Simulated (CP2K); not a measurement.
# Core excitations of benzothiophene, part 2 of 2

Aim: the absorption lines of gas-phase benzothiophene (S L₂,₃ edge), atom by atom, and how they depend on functional, basis and the core-level correction.

CP2K 2026.2; core excitations of benzothiophene by linear-response TDDFT with core-valence separation.

So far. Step 2 (Relaxing the start structure): The optimisation converged. Bond lengths (Å): C1–C2 1.410, C1–C9 1.390, C2–C3 1.392, C3–C4 1.402, C4–S5 1.741, C4–C8 1.424, S5–C6 1.735, C6–C7 1.367, C7–C8 1.436, C8–C9 1.411, C–H 1.086 to 1.090. Step 4 (GW2X correction, S L₂,₃ edge): The lowest line over the strength cut lies at 167.00 eV, against 164.19 eV (PBEh(45%), aug-cc-pVDZ).

**5. Another functional, S L₂,₃ edge**

Level of this step: core excitations by linear-response TDDFT with core-valence separation, all-electron GAPW, PBE0, spin-orbit coupling (CP2K).

Changed: functional from PBEh(45%) to PBE0.

run.inp

```
&GLOBAL
  PROJECT mol
  RUN_TYPE ENERGY
  PRINT_LEVEL LOW
  PREFERRED_DIAG_LIBRARY SCALAPACK
&END GLOBAL
&FORCE_EVAL
  &DFT
    BASIS_SET_FILE_NAME EMSL_BASIS_SETS
    POTENTIAL_FILE_NAME POTENTIAL
    AUTO_BASIS RI_XAS MEDIUM
    CHARGE 0
    &MGRID
      CUTOFF 300
      REL_CUTOFF 50
      NGRIDS 5
    &END MGRID
    &QS
      METHOD GAPW
    &END QS
    &POISSON
      PERIODIC NONE
      PSOLVER WAVELET
    &END POISSON
    &SCF
      SCF_GUESS ATOMIC
      EPS_SCF 1.0E-07
      MAX_SCF 60
    &END SCF
    &RELATIVISTIC
      METHOD ZORA
      ZORA_TYPE MP
      TRANSFORMATION ATOM
    &END RELATIVISTIC
    &XC
      &XC_FUNCTIONAL
        &HYB_GGA_XC_PBEH
        &END HYB_GGA_XC_PBEH
      &END XC_FUNCTIONAL
      &HF
        FRACTION 0.25
        &MEMORY
          MAX_MEMORY 6000
        &END MEMORY
      &END HF
    &END XC
    &XAS_TDP
      &DONOR_STATES
        DEFINE_EXCITED BY_INDEX
        ATOM_LIST 5
        STATE_TYPES 2p
        N_SEARCH 13
        LOCALIZE
      &END DONOR_STATES
      TAMM_DANCOFF T
      N_EXCITED 16
      EXCITATIONS RCS_SINGLET
      EXCITATIONS RCS_TRIPLET
      SOC
      GRID S 150 200
      &KERNEL
        RI_REGION 3
        &XC_FUNCTIONAL
          &HYB_GGA_XC_PBEH
          &END HYB_GGA_XC_PBEH
        &END XC_FUNCTIONAL
        &EXACT_EXCHANGE
          FRACTION 0.25
        &END EXACT_EXCHANGE
      &END KERNEL
    &END XAS_TDP
    &LOCALIZE
    &END LOCALIZE
  &END DFT
  &SUBSYS
    &CELL
      ABC 15 15 15
      PERIODIC NONE
    &END CELL
    &TOPOLOGY
      &CENTER_COORDINATES
      &END CENTER_COORDINATES
    &END TOPOLOGY
    &COORD
      C    -1.819120   -0.917731   -0.330840
      C    -2.125432    0.455208   -0.239762
      C    -1.125405    1.397653   -0.014881
      C     0.195340    0.946559    0.116785
      S     1.616043    1.911447    0.399864
      C     2.628833    0.503324    0.398904
      C     1.934984   -0.656516    0.194572
      C     0.525989   -0.435818    0.028209
      C    -0.509944   -1.365818   -0.200167
      H    -2.620762   -1.634392   -0.507722
      H    -3.158365    0.785787   -0.345926
      H    -1.364914    2.458229    0.055468
      H     3.697598    0.619055    0.553850
      H     2.404229   -1.637820    0.163426
      H    -0.279075   -2.429168   -0.271779
    &END COORD
    &KIND C
      BASIS_SET aug-cc-pVDZ
      POTENTIAL ALL
    &END KIND
    &KIND S
      BASIS_SET aug-cc-pVDZ
      POTENTIAL ALL
    &END KIND
    &KIND H
      BASIS_SET aug-cc-pVDZ
      POTENTIAL ALL
    &END KIND
  &END SUBSYS
&END FORCE_EVAL
```

The run is started by

```sh
$ OMP_NUM_THREADS=2 cp2k.psmp -i run.inp -o run.out
```

Numbers of over 12 decimals in the logs are rounded to 6 here.

Log:

```text
 [... SCF ...]
 Total energy:                                              -707.895440
 [...]
  # Start of calculations for donor state of type 2p for atom   5 of kind S
    The following localized MO(s) have been associated with the donor state(s)
    based on the overlap with the components of a minimal STO basis:
                                             Spin   MO index     overlap(sum)
                                                1         11          1.25959
[...]
1        13      1.000
    Calculations done:
    First singlet XAS excitation energy (eV):                160.521514
    First triplet XAS excitation energy (eV):                160.350403
    First SOC XAS excitation energy (eV):                    160.016074
  !===========================================================================!
  !     End of TDDFPT driven X-rays absorption spectroscopy calculations      !
  !===========================================================================!
 ENERGY| Total FORCE_EVAL ( QS ) energy [hartree]           -707.895440
```

It took 3 min on 2 threads of Arm Neoverse V1, shared host; peak memory 4.1 GiB; 5.5 min of CPU time.

The lowest line over the strength cut lies at 160.48 eV, against 164.19 eV (PBEh(45%), aug-cc-pVDZ).

**6. GW2X on another functional, S L₂,₃ edge**

Changed: functional from PBEh(45%) to PBE0 and GW2X switched on. The orbitals of the earlier run with this functional and basis are copied in, so most of the SCF is skipped.

run.inp

```
&GLOBAL
  PROJECT mol
  RUN_TYPE ENERGY
  PRINT_LEVEL LOW
  PREFERRED_DIAG_LIBRARY SCALAPACK
&END GLOBAL
&FORCE_EVAL
  &DFT
    BASIS_SET_FILE_NAME EMSL_BASIS_SETS
    POTENTIAL_FILE_NAME POTENTIAL
    AUTO_BASIS RI_XAS MEDIUM
    CHARGE 0
    &MGRID
      CUTOFF 300
      REL_CUTOFF 50
      NGRIDS 5
    &END MGRID
    &QS
      METHOD GAPW
    &END QS
    &POISSON
      PERIODIC NONE
      PSOLVER WAVELET
    &END POISSON
    &SCF
      SCF_GUESS RESTART
      EPS_SCF 1.0E-07
      MAX_SCF 60
    &END SCF
    &RELATIVISTIC
      METHOD ZORA
      ZORA_TYPE MP
      TRANSFORMATION ATOM
    &END RELATIVISTIC
    &XC
      &XC_FUNCTIONAL
        &HYB_GGA_XC_PBEH
        &END HYB_GGA_XC_PBEH
      &END XC_FUNCTIONAL
      &HF
        FRACTION 0.25
        &MEMORY
          MAX_MEMORY 6000
        &END MEMORY
      &END HF
    &END XC
    &XAS_TDP
      &DONOR_STATES
        DEFINE_EXCITED BY_INDEX
        ATOM_LIST 5
        STATE_TYPES 2p
        N_SEARCH 13
        LOCALIZE
      &END DONOR_STATES
      TAMM_DANCOFF T
      N_EXCITED 16
      EXCITATIONS RCS_SINGLET
      EXCITATIONS RCS_TRIPLET
      SOC
      GRID S 150 200
      &KERNEL
        RI_REGION 3
        &XC_FUNCTIONAL
          &HYB_GGA_XC_PBEH
          &END HYB_GGA_XC_PBEH
        &END XC_FUNCTIONAL
        &EXACT_EXCHANGE
          FRACTION 0.25
        &END EXACT_EXCHANGE
      &END KERNEL
      &GW2X
      &END GW2X
    &END XAS_TDP
    &LOCALIZE
    &END LOCALIZE
  &END DFT
  &SUBSYS
    &CELL
      ABC 15 15 15
      PERIODIC NONE
    &END CELL
    &TOPOLOGY
      &CENTER_COORDINATES
      &END CENTER_COORDINATES
    &END TOPOLOGY
    &COORD
      C    -1.819120   -0.917731   -0.330840
      C    -2.125432    0.455208   -0.239762
      C    -1.125405    1.397653   -0.014881
      C     0.195340    0.946559    0.116785
      S     1.616043    1.911447    0.399864
      C     2.628833    0.503324    0.398904
      C     1.934984   -0.656516    0.194572
      C     0.525989   -0.435818    0.028209
      C    -0.509944   -1.365818   -0.200167
      H    -2.620762   -1.634392   -0.507722
      H    -3.158365    0.785787   -0.345926
      H    -1.364914    2.458229    0.055468
      H     3.697598    0.619055    0.553850
      H     2.404229   -1.637820    0.163426
      H    -0.279075   -2.429168   -0.271779
    &END COORD
    &KIND C
      BASIS_SET aug-cc-pVDZ
      POTENTIAL ALL
    &END KIND
    &KIND S
      BASIS_SET aug-cc-pVDZ
      POTENTIAL ALL
    &END KIND
    &KIND H
      BASIS_SET aug-cc-pVDZ
      POTENTIAL ALL
    &END KIND
  &END SUBSYS
&END FORCE_EVAL
```

Log:

```text
 [... SCF ...]
 Total energy:                                              -707.895440
 [...]
  # Start of calculations for donor state of type 2p for atom   5 of kind S
    The following localized MO(s) have been associated with the donor state(s)
    based on the overlap with the components of a minimal STO basis:
                                             Spin   MO index     overlap(sum)
                                                1         11          1.25959
[...]
First SOC XAS excitation energy (eV):                    168.119598
    Ionization potentials for XPS (GW2X + SOC):              171.915640
                                                             170.915449
                                                             170.847927
  !===========================================================================!
  !     End of TDDFPT driven X-rays absorption spectroscopy calculations      !
  !===========================================================================!
 ENERGY| Total FORCE_EVAL ( QS ) energy [hartree]           -705.664711
```

It took 72 s on 2 threads; peak memory 4.4 GiB.

The closing ENERGY line (-705.665 Ha) differs from the SCF total energy (-707.895 Ha); it is printed after the GW2X step and isn't used here.

The lowest line over the strength cut lies at 168.56 eV, against 164.19 eV (PBEh(45%), aug-cc-pVDZ).

Core ionisation energies at this level: S5 170.85/170.92/171.92 eV; the 2p½ level lies 1.03 eV above the 2p3/2 pair.

**7. Another basis, S L₂,₃ edge**

Changed: basis from aug-cc-pVDZ to aug-pc-1.

run.inp

```
&GLOBAL
  PROJECT mol
  RUN_TYPE ENERGY
  PRINT_LEVEL LOW
  PREFERRED_DIAG_LIBRARY SCALAPACK
&END GLOBAL
&FORCE_EVAL
  &DFT
    BASIS_SET_FILE_NAME EMSL_BASIS_SETS
    POTENTIAL_FILE_NAME POTENTIAL
    AUTO_BASIS RI_XAS MEDIUM
    CHARGE 0
    &MGRID
      CUTOFF 300
      REL_CUTOFF 50
      NGRIDS 5
    &END MGRID
    &QS
      METHOD GAPW
    &END QS
    &POISSON
      PERIODIC NONE
      PSOLVER WAVELET
    &END POISSON
    &SCF
      SCF_GUESS ATOMIC
      EPS_SCF 1.0E-07
      MAX_SCF 60
    &END SCF
    &RELATIVISTIC
      METHOD ZORA
      ZORA_TYPE MP
      TRANSFORMATION ATOM
    &END RELATIVISTIC
    &XC
      &XC_FUNCTIONAL
        &HYB_GGA_XC_PBEH
          _BETA 0.45
        &END HYB_GGA_XC_PBEH
      &END XC_FUNCTIONAL
      &HF
        FRACTION 0.45
        &MEMORY
          MAX_MEMORY 6000
        &END MEMORY
      &END HF
    &END XC
    &XAS_TDP
      &DONOR_STATES
        DEFINE_EXCITED BY_INDEX
        ATOM_LIST 5
        STATE_TYPES 2p
        N_SEARCH 13
        LOCALIZE
      &END DONOR_STATES
      TAMM_DANCOFF T
      N_EXCITED 16
      EXCITATIONS RCS_SINGLET
      EXCITATIONS RCS_TRIPLET
      SOC
      GRID S 150 200
      &KERNEL
        RI_REGION 3
        &XC_FUNCTIONAL
          &HYB_GGA_XC_PBEH
            _BETA 0.45
          &END HYB_GGA_XC_PBEH
        &END XC_FUNCTIONAL
        &EXACT_EXCHANGE
          FRACTION 0.45
        &END EXACT_EXCHANGE
      &END KERNEL
    &END XAS_TDP
    &LOCALIZE
    &END LOCALIZE
  &END DFT
  &SUBSYS
    &CELL
      ABC 15 15 15
      PERIODIC NONE
    &END CELL
    &TOPOLOGY
      &CENTER_COORDINATES
      &END CENTER_COORDINATES
    &END TOPOLOGY
    &COORD
      C    -1.819120   -0.917731   -0.330840
      C    -2.125432    0.455208   -0.239762
      C    -1.125405    1.397653   -0.014881
      C     0.195340    0.946559    0.116785
      S     1.616043    1.911447    0.399864
      C     2.628833    0.503324    0.398904
      C     1.934984   -0.656516    0.194572
      C     0.525989   -0.435818    0.028209
      C    -0.509944   -1.365818   -0.200167
      H    -2.620762   -1.634392   -0.507722
      H    -3.158365    0.785787   -0.345926
      H    -1.364914    2.458229    0.055468
      H     3.697598    0.619055    0.553850
      H     2.404229   -1.637820    0.163426
      H    -0.279075   -2.429168   -0.271779
    &END COORD
    &KIND C
      BASIS_SET aug-pc-1
      POTENTIAL ALL
    &END KIND
    &KIND S
      BASIS_SET aug-pc-1
      POTENTIAL ALL
    &END KIND
    &KIND H
      BASIS_SET aug-pc-1
      POTENTIAL ALL
    &END KIND
  &END SUBSYS
&END FORCE_EVAL
```

Log:

```text
 [... SCF ...]
 Total energy:                                              -707.874000
 [...]
  # Start of calculations for donor state of type 2p for atom   5 of kind S
    The following localized MO(s) have been associated with the donor state(s)
    based on the overlap with the components of a minimal STO basis:
                                             Spin   MO index     overlap(sum)
                                                1         11          1.25948
[...]
1        13      1.001
    Calculations done:
    First singlet XAS excitation energy (eV):                163.969754
    First triplet XAS excitation energy (eV):                163.721419
    First SOC XAS excitation energy (eV):                    163.375988
  !===========================================================================!
  !     End of TDDFPT driven X-rays absorption spectroscopy calculations      !
  !===========================================================================!
 ENERGY| Total FORCE_EVAL ( QS ) energy [hartree]           -707.874000
```

Elapsed: 2.7 min, on 2 threads; peak memory 4 GiB.

The lowest line over the strength cut lies at 163.57 eV, against 164.19 eV (PBEh(45%), aug-cc-pVDZ).

```csv
atom,energy (eV),states,"strength, one atom"
S5 (bonded to 2 C),163.57,1,0.0023
,163.76,1,0.0012
,164.12,2,0.0004
,164.21,1,0.0009
```

**8. The S L₂,₃ edge level by level**

| level | exact exchange (%) | S5 (eV) |
| --- | --- | --- |
| PBE0 | 25 | 160.6 |
| PBEh(45%) | 45 | 164.3 |
| PBE0 + GW2X | 25 | 168.7 |
| PBEh(45%) + GW2X | 45 | 167.1 |

First maxima of the broadened partial spectra.

**9. Summary of results**

| Item | Value |
| --- | --- |
| S L₂,₃ edge, leading lines, PBEh(45%) + GW2X | S5 169.13 eV |

In words: Lines are vertical, at one geometry, with no vibrational structure. GW2X ionisation energies and lines can be off by 1 to 2 eV either way, and a good line position may hide errors that cancel. Rydberg lines, and the discretised continuum above threshold, depend on the basis and the box.

[Banner, clock and machine lines of the logs are left out without a mark of their own.]

[Logs are printed without paths, hosts, clocks, repeated set-up lines and the standing remarks that a program may print on its own settings, such as how far it seeks lower states.]

[Hosts, paths, dates, database ids (printed as entryN), source tags and the programs' standing remarks are cut or masked in the printed files.]
